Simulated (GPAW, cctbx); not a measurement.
# How far are the atoms of trigonal Te from free atoms?

Question: by how much does bonding change the X-ray structure factors of trigonal Te, how firmly does DFT give the change, and what does a routine refinement make of it?

The start was typed in with rough parameters and relaxed. All numbers below are calculated.

**1. Relax the structure**

The density hangs on the geometry, so cell and atoms are relaxed first, with the symmetry held. The cutoff is set higher than for the density because stress converges slowly with plane waves.

Settings: GPAW 26.7.0, PBE, 570 eV, 5×5×3 k-points (along the axes of the calculation cell), Fermi–Dirac width 0.05 eV, BFGS to 0.03 eV/Å.

```text
cell
1.0
     4.500000000    0.000000000    0.000000000
    -2.250000000    3.897114317    0.000000000
     0.000000000    0.000000000    5.950000000
Te
3
Direct
0.270000000 0.000000000 0.333333333
0.000000000 0.270000000 0.666666667
0.730000000 0.730000000 0.000000000
```

```console
$ OMP_NUM_THREADS=1 mpirun -n 8 gpaw python run.py > gpaw.log
```

```text
BFGS:    0       -9.616512        0.052787
BFGS:    1       -9.616574        0.044813
BFGS:    2       -9.616719        0.020587
cell  4.4991 4.4991 5.9402  90.00 90.00 120.00
volume 104.131 A^3, largest force 0.002 eV/A, largest stress 0.10 GPa
```

After 2 steps the volume has changed by -0.2 % and the energy by 0.000 eV; the largest stress left is 0.10 GPa. It took 17 s on 8 cores of Arm Neoverse N1 (shared host), peak memory 1.5 GiB.

Relaxed structure: P3_121 (no. 152), a = 4.4991 Å, b = 4.4991 Å, c = 5.9402 Å, α = 90.00°, β = 90.00°, γ = 120.00°.

```csv
atom,mult.,x,y,z
Te1,3,0.2695,0,1/3
```

**2. The all-electron density**

X-rays see the whole electron density, so the PAW density is rebuilt with its core regions. Subtracting spherical free atoms from the same code cancels the cores and leaves the deformation density Δρ, the part due to bonding.

Settings: PBE, 450 eV, 5×5×3 k-points (along the axes of the calculation cell), Fermi–Dirac width 0.05 eV; primitive cell of 3 atoms.

```console
$ OMP_NUM_THREADS=1 mpirun -n 8 gpaw python run.py > gpaw.log
```

```text
|iter:   1|       0s |   -9.616196 | -0.34 |       |
|iter:   2|       0s |   -9.624696 | -2.18 | -1.23 |
|iter:   3|       1s |   -9.604189 | -2.82 | -1.26 |
...
|iter:   6|       2s |   -9.604185c| -5.90 | -2.89 |
|iter:   7|       2s |   -9.604187c| -7.07 | -3.68 |
|iter:   8|       2s |   -9.604187c| -7.58c| -4.56c|
```

```text
grid (48, 48, 60)  electrons 156.000  moved by bonding 0.504 e
deformation density beyond 0.5 A of the nuclei: max 0.069, min -0.071 e/A^3
atom        x       y       z   Voronoi charge  moment
Te1    0.2695  0.0000  0.3333     -0.000       0.00
Te2    0.0000  0.2695  0.6667     -0.000       0.00
Te3    0.7305  0.7305  0.0000     -0.000       0.00
mean inner potential of superposed free atoms 15.131 V
total magnetic moment 0.000 muB
```

Deformation density in a plane through the shortest contact of the Te atom at the origin, in 0.01 e/Å³ (clipped at ±99); x from -1.6 to 4.5 Å, y from 2.4 down to -2.4 Å:

```text
  3   0   0   0  -2   1   1   0  -1  -1  -1  -2  -3  -3   0   1
  1   0  -2  -2   0   1   0   0   0   0   0   0   0  -1   0   0
  0   1   3   5   5   2   0   0   0   0   2   2   2   1   0   0
  0   1   3   5   3   0  -1   0   0   1   2   4   3   1   0   0
 -1  -2  -2  -2  -4  -6  -4   1   2   0   1   4   5   1   0   0
 -1  -3  -4  -1   .  -3  -4   4   4  -2  -2   .  -1   0  -1   0
  0  -2  -1   .   .   .  -3   5   5  -3   .   .   .  -1  -2   0
  1  -1   0   0   .  -1  -3   3   4  -1  -2   .  -1  -1  -2   0
  1  -1  -1   0   0  -4  -4   0   2   0   1   3   3   0  -1   0
  0  -1  -1  -1  -2  -3  -2   0   0   1   2   3   3   1   0   0
  0   0   0   1   1   0   0   0   0   0   1   2   2   1   0   0
  0   0   0   2   3   2   1   0   0   0   0   0   0   0   0   0
  0   1   1   2   5   4   1   0   0   0   0  -1  -1  -1   0   0
```

Atoms in or within 0.15 Å of the plane: Te (0.0, 0.0), Te (2.9, 0.0) Å. Dots mark points within about 0.45 Å of a nucleus; large values next to them are atomic features.

Along the shortest contact from the Te atom at the map's origin, Te–Te at 2.89 Å, Δρ is +0.07 e/Å³ at the midpoint: a modest build-up. Point values carry grid noise of about 0.01 e/Å³. The run needed 8 iterations, 8.5 s.

**3. Structure factors**

The Fourier components of Δρ, added to those of the free atoms, give the static X-ray structure factors; the Mott–Bethe relation turns them into the Fourier components V of the potential that fast electrons feel.

```text
static structure factors of the conventional cell: F in electrons, V (Mott-Bethe) in volts
   h  k  l      d  |F| table  |F| free   |F| DFT   change   |V| free  |V| DFT  change %
   1  0  0  3.8963    34.999    35.018    34.991   -0.028     2.863    2.881      0.6
   1  0  1  3.2580   126.768   126.852   126.881    0.029     9.760    9.746     -0.1
   1  0 -1  3.2580    26.637    26.655    26.625   -0.029     2.051    2.065      0.7
   1  0  2  2.3621    24.425    24.441    24.554    0.113     1.622    1.594     -1.7
   1  0 -2  2.3621   116.240   116.317   116.293   -0.023     7.718    7.723      0.1
   1  1  0  2.2496   102.197   102.261   102.102   -0.159     6.606    6.642      0.5
   1  1  1  2.1037    44.606    44.630    44.661    0.031     2.775    2.770     -0.2
   0  0  3  1.9801   115.700   115.753   115.687   -0.066     6.946    6.957      0.2
   2  0  0  1.9482    36.054    36.070    36.109    0.039     2.143    2.137     -0.3
   2  0  1  1.8512    58.324    58.343    58.179   -0.164     3.360    3.385      0.7
   2  0 -1  1.8512    89.906    89.936    89.796   -0.140     5.180    5.201      0.4
   1  1  2  1.7933    42.075    42.086    41.921   -0.165     2.377    2.400      1.0
   1  0  3  1.7652    27.912    27.919    27.695   -0.224     1.561    1.592      2.0
   1  0 -3  1.7652    27.912    27.919    27.857   -0.061     1.561    1.570      0.5
```

The largest X-ray change is -0.22 e on 103, 0.8 % of |F|. For electrons V goes as (Z − F)/g², so a change of F counts against Z − F, which is small at low angle and wherever the atoms' terms cancel: |V| of 103 moves by +2.0 % (1.56 to 1.59 V) against -0.8 % in |F|. The last three rows still change by up to 0.22 e; the table stops while the angles are still low. The tabulated Hartree–Fock atoms differ from the free DFT atoms by up to 0.08 e, so the choice of reference atom matters too.

**4. Which functional?**

The same geometry is run with other functionals, to see whether the bonding signal is larger than the spread between approximations. Free atoms are LDA for LDA and PBE otherwise; meta-GGAs and hybrids keep PBE cores. Any other changed setting is in the row's label.

```csv
run,ΔF 112 (e),ΔF 201 (e),ΔF 110 (e),moved (e),time
PBE,-0.165,-0.164,-0.159,0.504,8.5 s
LDA,-0.153,-0.149,-0.153,0.470,13 s
RPBE,-0.171,-0.174,-0.168,0.534,12 s
r2SCAN,-0.198,-0.207,-0.193,0.562,27 s
PBE 300 eV,-0.164,-0.164,-0.159,0.503,10 s
PBE 650 eV,-0.165,-0.165,-0.159,0.506,16 s
PBE 2×2×2,-0.210,-0.223,-0.176,0.613,14 s
PBE 150 eV (unsound),-0.163,-0.163,-0.158,0.506,6.1 s
```

At the base's settings ΔF(112) spans -0.198 to -0.153 e, a spread of 27 % of the PBE value; over the three listed reflections the spread is at most 35 %, so the sign holds and the size hangs on the functional. The run marked unsound (cutoff far too low) misses ΔF(112) by 0.002 e. Times are from shared hosts.

**5. What a spherical-atom refinement makes of it**

Routine crystallography fits spherical atoms. To see the bias, intensities are simulated from tabulated atoms plus the DFT change ΔF, so that bonding alone can misfit (6860 reflections of the full sphere, merged to the counts below, to 0.4 Å, 1.5 % proportional noise plus counting noise, assumed isotropic U as listed, Δρ smeared by the mean U) and refined with cctbx over different ranges.

| range | data | R1 | GooF | U Te1 (true 0.0027) | largest shift (Å) | Δρ max, min (e/Å³) |
| --- | --- | --- | --- | --- | --- | --- |
| all data | 1151 | 0.0043 | 0.92 | 0.0027 | 0.0000 | 0.38, -0.39 |
| low resolution, d > 0.84 | 126 | 0.0031 | 0.89 | 0.0026 | 0.0000 | 0.12, -0.14 |
| high order, d < 0.75 | 982 | 0.0047 | 0.92 | 0.0027 | 0.0000 | 0.29, -0.28 |

With all data GooF is 0.92, so at this noise the bonding hardly shows; the top residual peak, near noise level, lies 0.90 Å from Te and 2.95 Å from Te. No U is off by more than 3 s.u. at low resolution.

**6. Answer**

Bonding moves 0.50 e in the primitive cell of trigonal Te and changes the structure factors of the conventional cell in the table above by at most 0.22 e (103, 0.8 %). The shortest bond, Te–Te, has Δρ = +0.07 e/Å³ at its midpoint. At the base's settings ΔF(112) spans -0.198 to -0.153 e, a spread of 27 % of the PBE value; over the three listed reflections the spread is at most 35 %, so the sign holds and the size hangs on the functional. With all data GooF is 0.92, so at this noise the bonding hardly shows. Limits: static density, frozen cores, no spin–orbit coupling.

[Outputs are excerpts: Python notices, other lines and further rows are left out; steps that failed or that the build refused (PBEsol, TPSS) are not shown.]

[Logs are printed without paths, hosts, clocks, repeated set-up lines and the standing remarks that a program may print on its own settings, such as how far it seeks lower states.]
